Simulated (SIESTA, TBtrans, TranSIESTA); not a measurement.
# Transport through 11 atomic layers of Ge(001), Ge-terminated, between Pt(100) leads (relaxed at zero bias, lead layers held), part 4 of 5

Aim: how much does the transmission of 11 atomic layers of Ge(001), Ge-terminated, between Pt(100) leads (relaxed at zero bias, lead layers held) hang on the level of theory, and what does each level cost? The current runs along the third cell vector; the first and last atoms are layers of the leads.

SIESTA 5.4.2, TranSIESTA 5.4.2 and TBtrans 5.4.2; PBE, numerical atomic orbitals (DZP), PseudoDojo norm-conserving files converted to PSML; other levels are named step by step (the session's first sound run).

So far, conductance (G₀): step 5 (T(E) at 0 V) 0.152; step 7 (case periodic cell) 0.153. Also open channels of the lead: step 5 4.12.

## 9. T(E) at 0 V, case basis SZP, periodic cell

This step: PBE, numerical atomic orbitals (SZP), PseudoDojo norm-conserving files converted to PSML; Hamiltonian of the periodic cell between leads' self-energies (TBtrans 5.4.2).

File TBT.fdf:

```
TS.Voltage 0 eV
TBT.HS DEV.TSHS
%block TBT.k
  14 0 0 0.0
  0 14 0 0.0
  0 0 1 0.0
%endblock TBT.k
%block TBT.Contour.line
  from -0.62 eV to 0.62 eV
  delta 0.04 eV
  method mid-rule
%endblock TBT.Contour.line
TBT.T.Bulk true
TBT.DOS.Gf true
TBT.T.Eig 0
TBT.Elecs.Eta 0.0001 eV
%include DEV.fdf
```

On the command line:

```console
$ OMP_NUM_THREADS=1 mpirun -n 4 tbtrans TBT.fdf > szp.tbt0.out
```

Output:

```text
[set-up: chosen lines alone; mixer, timer, moment and ruler lines and repeats of a warning are left out throughout]
                           *  WELCOME TO TBtrans  *
reinit: Reading from file TBT.fdf
reinit: System Label: DEV
tbt: Number of transport k-points = 100
tbt: Electronic temperature (reference)             =  300.0000 K
tbt: No applied bias
tbt:           >> Electrodes <<
tbt: >> Left
tbt:   Chemical shift                               =    0.000000 eV
tbt:   Electronic temperature                       =  300.000000 K
[...]
tbt:   Electronic temperature                       =  300.000000 K
tbt:   Electrode self-energy imaginary Eta          =  0.1000E-03 eV
ts:              >> TBtrans contour <<
 Left principal cell is perfect!
 Right principal cell is perfect!
Region (21): [A]-device
  [ 9 -- 29 ]
  [ 1 -- 8 ]
  [ 9 -- 14 ]
  [ 30 -- 37 ]
  [ 23 -- 29 ]
Region (5): [TRI] device region
tbt: [memory] sum of electrode and sparse: 9.746 MB
tbt: Estimated file size of DEV.TBT.nc: 5.863 MB
[...]
Currents (ensure entire Fermi function window):
Left -> Right, V [V] / I [A]:  0.00000     V /  0.00000     A
Left -> Right, V [V] / P [W]:  0.00000     V /  0.00000     W
```

Elapsed: 1.9 min, on 4 MPI ranks of Arm Neoverse V1, shared host; peak memory 0.22 GiB.

One spin. Table of transmission by energy, zero at the Fermi level:

```
energy (eV)  transmission
     -0.600         0.185
     -0.560         0.192
     -0.520         0.200
     -0.480         0.203
     -0.440         0.174
     -0.400         0.162
     -0.360         0.163
     -0.320         0.195
     -0.280         0.198
     -0.240         0.192
     -0.200         0.178
     -0.160         0.177
     -0.120         0.185
     -0.080         0.178
     -0.040         0.164
      0.000         0.137
      0.040         0.120
      0.080         0.134
      0.120         0.127
      0.160         0.137
      0.200         0.134
      0.240         0.115
      0.280        0.0982
      0.320        0.0903
      0.360        0.0785
      0.400        0.0884
      0.440        0.0781
      0.480        0.0846
      0.520         0.102
      0.560         0.107
      0.600         0.121
```

The conductance is 0.143 G0, 6.4 % under that of the case PBE, DZP. Per area that is a resistance of 0.0143 Ω µm².

## 10. Self-consistent junction, 0 V, case functional LDA, periodic cell

This step: LDA, numerical atomic orbitals (DZP), PseudoDojo norm-conserving files converted to PSML; periodic run of the junction (SIESTA 5.4.2).

Changed here: functional LDA, periodic cell. The functional moves the levels of the channel against the Fermi level. The electrode was run again at this level first.

File DEV.fdf:

```
SystemLabel DEV
NumberOfAtoms 37
NumberOfSpecies 2
%block ChemicalSpeciesLabel
  1 78 Pt
  2 32 Ge
%endblock ChemicalSpeciesLabel
LatticeConstant 1.0 Ang
%block LatticeVectors
  3.970000 0.000000 0.000000
  0.000000 3.970000 0.000000
  0.000000 0.000000 42.028557
%endblock LatticeVectors
AtomicCoordinatesFormat Ang
%block AtomicCoordinatesAndAtomicSpecies
  0.000000 0.000000 0.992500 1
  1.985000 1.985000 0.992500 1
  1.985000 0.000000 2.977500 1
  0.000000 1.985000 2.977500 1
  0.000000 0.000000 4.962500 1
  1.985000 1.985000 4.962500 1
  1.985000 0.000000 6.947500 1
  0.000000 1.985000 6.947500 1
  0.000000 0.000000 8.933461 1
  1.985000 1.985000 8.909444 1
  1.985000 0.000000 10.856132 1
  -0.000000 1.985000 11.000948 1
  -0.000000 0.000000 12.536268 2
  1.985000 -0.000000 14.158680 2
  1.985000 1.985000 15.620004 2
  0.000000 1.985000 17.101128 2
  -0.000000 -0.000000 18.556920 2
  1.985000 -0.000000 20.021982 2
  1.985000 1.985000 21.486892 2
  0.000000 1.985000 22.942558 2
  0.000000 0.000000 24.423725 2
  1.985000 0.000000 25.885484 2
  1.985000 1.985000 27.508427 2
  1.985000 -0.000000 29.190471 1
  -0.000000 1.985000 29.044745 1
  0.000000 0.000000 31.141149 1
  1.985000 1.985000 31.114132 1
  1.985000 -0.000000 33.092955 1
  -0.000000 1.985000 33.118883 1
  0.000000 0.000000 35.081057 1
  1.985000 1.985000 35.081057 1
  1.985000 0.000000 37.066057 1
  0.000000 1.985000 37.066057 1
  0.000000 0.000000 39.051057 1
  1.985000 1.985000 39.051057 1
  1.985000 0.000000 41.036057 1
  0.000000 1.985000 41.036057 1
%endblock AtomicCoordinatesAndAtomicSpecies
XC.Functional LDA
XC.Authors PW92
PAO.BasisSize DZP
PAO.EnergyShift 0.01 Ry
PAO.SplitNorm 0.15
Mesh.Cutoff 300 Ry
ElectronicTemperature 300 K
Spin non-polarized
MaxSCFIterations 200
SCF.MustConverge true
SCF.DM.Tolerance 0.0001
SCF.H.Tolerance 0.001 eV
SCF.Mixer.Method Pulay
SCF.Mixer.Weight 0.05
SCF.Mixer.History 10
WriteMullikenPop 1
%block kgrid.MonkhorstPack
  8 0 0 0.0
  0 8 0 0.0
  0 0 2 0.0
%endblock kgrid.MonkhorstPack
%block TS.Elecs
  Left
  Right
%endblock TS.Elecs
%block TS.Elec.Left
  HS ELEC.TSHS
  DM-init bulk
  chemical-potential Left
  semi-inf-direction -A3
  electrode-position 1
  bulk true
  Eta 0.0001 eV
  Out-of-core false
  tbt.Out-of-core false
%endblock TS.Elec.Left
%block TS.Elec.Right
  HS ELEC.TSHS
  DM-init bulk
  chemical-potential Right
  semi-inf-direction +A3
  electrode-position end -1
  bulk true
  Eta 0.0001 eV
  Out-of-core false
  tbt.Out-of-core false
%endblock TS.Elec.Right
%block TS.ChemPots
  Left
  Right
%endblock TS.ChemPots
%block TS.ChemPot.Left
  mu V/2
  contour.eq
    begin
      C-Left
      T-Left
    end
%endblock TS.ChemPot.Left
%block TS.Contour.C-Left
  part circle
  from -120.0 eV + V/2 to -10 kT + V/2
  points 40
  method g-legendre
%endblock TS.Contour.C-Left
%block TS.Contour.T-Left
  part tail
  from prev to inf
  points 10
  method g-fermi
%endblock TS.Contour.T-Left
%block TS.ChemPot.Right
  mu -V/2
  contour.eq
    begin
      C-Right
      T-Right
    end
%endblock TS.ChemPot.Right
%block TS.Contour.C-Right
  part circle
  from -120.0 eV - V/2 to -10 kT - V/2
  points 40
  method g-legendre
%endblock TS.Contour.C-Right
%block TS.Contour.T-Right
  part tail
  from prev to inf
  points 10
  method g-fermi
%endblock TS.Contour.T-Right
TS.Elecs.Neglect.Principal true
TS.Contours.Eq.Pole 2.5 eV
%block TS.Contours.nEq
  neq
%endblock TS.Contours.nEq
%block TS.Contour.nEq.neq
  part line
  from -|V|/2 - 5 kT to |V|/2 + 5 kT
  delta 0.02 eV
  method mid-rule
%endblock TS.Contour.nEq.neq
Diag.ParallelOverK true
SaveElectrostaticPotential true
DM.UseSaveDM true
SolutionMethod diagon
TS.HS.Save true
```

On the command line:

```console
$ OMP_NUM_THREADS=1 mpirun -n 4 siesta DEV.fdf > lda.scf0.out
```

Output:

```text
[...]
initatomlists: Number of atoms, orbitals, and projectors:     37   692  1030
siesta: k-grid: Number of k-points = 77
Attempting to read DM from file... Failed...
InitMesh: MESH = 48 x 48 x 450 = 1036800
[...]
iscf     Eharris(eV)        E_KS(eV)     FreeEng(eV)     dDmax    Ef(eV) dHmax(eV)
[...]
scf:   31  -119127.864726  -119127.864740  -119127.976842  0.000085 -3.084197  0.006111
   scf:   32  -119127.864709  -119127.864725  -119127.976844  0.000078 -3.084276  0.001800
   scf:   33  -119127.864724  -119127.864724  -119127.976845  0.000046 -3.084300  0.001225
   scf:   34  -119127.864726  -119127.864725  -119127.976845  0.000017 -3.084300  0.000914
[...]
SCF Convergence by DM+H criterion
max |DM_out - DM_in|         :     0.0000171249
max |H_out - H_in|      (eV) :     0.0009144206
SCF cycle converged after 34 iterations
siesta:         Total = -119127.864725
siesta:         Fermi =      -3.084300
Job completed
```

Run time: 19 min. Hardware: 4 MPI ranks; peak memory 1.6 GiB.

Counted from each run's Fermi level, the end layer's on-site energies lie 0.0022 eV from those of the bulk electrode, a small step on average. The largest force on an atom between the electrode layers is 0.39 eV/Å.

## 11. T(E) at 0 V, case functional LDA, periodic cell

This step: LDA, numerical atomic orbitals (DZP), PseudoDojo norm-conserving files converted to PSML; Hamiltonian of the periodic cell between leads' self-energies (TBtrans 5.4.2).

TBT.fdf is that of step 9.

On the command line:

```console
$ OMP_NUM_THREADS=1 mpirun -n 4 tbtrans TBT.fdf > lda.tbt0.out
```

Output:

```text
[set-up: chosen lines alone; mixer, timer, moment and ruler lines and repeats of a warning are left out throughout]
                           *  WELCOME TO TBtrans  *
reinit: Reading from file TBT.fdf
reinit: System Label: DEV
tbt: Number of transport k-points = 100
tbt: Electronic temperature (reference)             =  300.0000 K
tbt: No applied bias
tbt:           >> Electrodes <<
tbt: >> Left
tbt:   Chemical shift                               =    0.000000 eV
tbt:   Electronic temperature                       =  300.000000 K
[...]
tbt:   Electronic temperature                       =  300.000000 K
tbt:   Electrode self-energy imaginary Eta          =  0.1000E-03 eV
ts:              >> TBtrans contour <<
 Left principal cell is perfect!
 Right principal cell is perfect!
Region (21): [A]-device
  [ 9 -- 29 ]
  [ 1 -- 8 ]
  [ 9 -- 14 ]
  [ 30 -- 37 ]
  [ 23 -- 29 ]
Region (5): [TRI] device region
tbt: [memory] sum of electrode and sparse: 15.409 MB
tbt: Estimated file size of DEV.TBT.nc: 8.229 MB
[...]
Currents (ensure entire Fermi function window):
Left -> Right, V [V] / I [A]:  0.00000     V /  0.00000     A
Left -> Right, V [V] / P [W]:  0.00000     V /  0.00000     W
```

It took 5.6 min on 4 MPI ranks; peak memory 0.25 GiB.

One spin. Table of transmission by energy, zero at the Fermi level:

```
energy (eV)  transmission
     -0.600         0.204
     -0.560         0.193
     -0.520         0.216
     -0.480         0.213
     -0.440         0.209
     -0.400         0.185
     -0.360         0.184
     -0.320         0.221
     -0.280         0.222
     -0.240         0.215
     -0.200         0.209
     -0.160         0.190
     -0.120         0.203
     -0.080         0.203
     -0.040         0.186
      0.000         0.173
      0.040         0.149
      0.080         0.166
      0.120         0.149
      0.160         0.154
      0.200         0.154
      0.240         0.140
      0.280         0.122
      0.320         0.112
      0.360        0.0974
      0.400         0.110
      0.440         0.105
      0.480         0.125
      0.520         0.124
      0.560         0.147
      0.600         0.165
```

The conductance is 0.172 G0, 13 % over that of the case PBE, DZP. Per area that is a resistance of 0.0118 Ω µm².

## 12. The junction at zero bias

This step: PBE, numerical atomic orbitals (DZP), PseudoDojo norm-conserving files converted to PSML; periodic run of the junction (SIESTA 5.4.2).

 The transverse mesh named in this case acts in the transmission step alone.

Edit DEV.fdf of step 10 so:

```diff
@@ -53,4 +53,4 @@
 %endblock AtomicCoordinatesAndAtomicSpecies
-XC.Functional LDA
-XC.Authors PW92
+XC.Functional GGA
+XC.Authors PBE
 PAO.BasisSize DZP
```

On the command line:

```console
$ OMP_NUM_THREADS=1 mpirun -n 4 siesta DEV.fdf > dense.scf0.out
```

Output:

```text
[...]
initatomlists: Number of atoms, orbitals, and projectors:     37   692  1030
siesta: k-grid: Number of k-points = 77
Attempting to read DM from file... Failed...
InitMesh: MESH = 48 x 48 x 450 = 1036800
[...]
iscf     Eharris(eV)        E_KS(eV)     FreeEng(eV)     dDmax    Ef(eV) dHmax(eV)
[...]
scf:   31  -119087.958685  -119087.958700  -119088.069029  0.000133 -2.762063  0.005709
   scf:   32  -119087.958674  -119087.958687  -119088.069032  0.000163 -2.762131  0.003408
   scf:   33  -119087.958682  -119087.958685  -119088.069033  0.000042 -2.762162  0.001282
   scf:   34  -119087.958683  -119087.958684  -119088.069033  0.000047 -2.762160  0.000516
[...]
SCF Convergence by DM+H criterion
max |DM_out - DM_in|         :     0.0000468681
max |H_out - H_in|      (eV) :     0.0005163116
SCF cycle converged after 34 iterations
siesta:         Total = -119087.958684
siesta:         Fermi =      -2.762160
Job completed
```

Run time: 18 min. Hardware: 4 MPI ranks; peak memory 1.6 GiB.

Counted from each run's Fermi level, the end layer's on-site energies lie 0.0021 eV from those of the bulk electrode, a small step on average.

## 13. Transmission at zero bias

This step: PBE, numerical atomic orbitals (DZP), PseudoDojo norm-conserving files converted to PSML; Hamiltonian of the periodic cell between leads' self-energies (TBtrans 5.4.2).

Edit TBT.fdf of step 11 so:

```diff
@@ -3,4 +3,4 @@
 %block TBT.k
-  14 0 0 0.0
-  0 14 0 0.0
+  28 0 0 0.0
+  0 28 0 0.0
   0 0 1 0.0
```

On the command line:

```console
$ OMP_NUM_THREADS=1 mpirun -n 4 tbtrans TBT.fdf > dense.tbt0.out
```

Output:

```text
[set-up: chosen lines alone; mixer, timer, moment and ruler lines and repeats of a warning are left out throughout]
                           *  WELCOME TO TBtrans  *
reinit: Reading from file TBT.fdf
reinit: System Label: DEV
tbt: Number of transport k-points = 394
tbt: Electronic temperature (reference)             =  300.0000 K
tbt: No applied bias
tbt:           >> Electrodes <<
tbt: >> Left
tbt:   Chemical shift                               =    0.000000 eV
tbt:   Electronic temperature                       =  300.000000 K
[...]
tbt:   Electronic temperature                       =  300.000000 K
tbt:   Electrode self-energy imaginary Eta          =  0.1000E-03 eV
ts:              >> TBtrans contour <<
 Left principal cell is perfect!
 Right principal cell is perfect!
Region (21): [A]-device
  [ 9 -- 29 ]
  [ 1 -- 8 ]
  [ 9 -- 14 ]
  [ 30 -- 37 ]
  [ 23 -- 29 ]
Region (5): [TRI] device region
tbt: [memory] sum of electrode and sparse: 15.557 MB
tbt: Estimated file size of DEV.TBT.nc: 32.401 MB
[...]
Currents (ensure entire Fermi function window):
Left -> Right, V [V] / I [A]:  0.00000     V /  0.00000     A
Left -> Right, V [V] / P [W]:  0.00000     V /  0.00000     W
```

Elapsed: 20 min, on 4 MPI ranks; peak memory 0.25 GiB.

One spin. Table of transmission by energy, zero at the Fermi level:

```
energy (eV)  transmission
     -0.600         0.195
     -0.560         0.196
     -0.520         0.205
     -0.480         0.204
     -0.440         0.199
     -0.400         0.197
     -0.360         0.186
     -0.320         0.190
     -0.280         0.184
     -0.240         0.186
     -0.200         0.183
     -0.160         0.184
     -0.120         0.176
     -0.080         0.177
     -0.040         0.177
      0.000         0.163
      0.040         0.154
      0.080         0.144
      0.120         0.130
      0.160         0.131
      0.200         0.128
      0.240         0.122
      0.280         0.123
      0.320         0.120
      0.360         0.108
      0.400         0.110
      0.440        0.0801
      0.480        0.0910
      0.520         0.106
      0.560         0.109
      0.600         0.118
```

The conductance is 0.164 G0, 7.3 % over that of the case PBE, DZP. Per area that is a resistance of 0.0124 Ω µm².

(Part 4 of 5 ends here.)

[Logs are printed without paths, hosts, clocks, repeated set-up lines and the standing remarks that a program may print on its own settings, such as how far it seeks lower states.]

[Hosts, paths, dates, database ids (printed as entryN), source tags and the programs' standing remarks are cut or masked in the printed files.]

[The hand estimate by Mott's formula is printed only where it lies within 25 % of the full integral.]
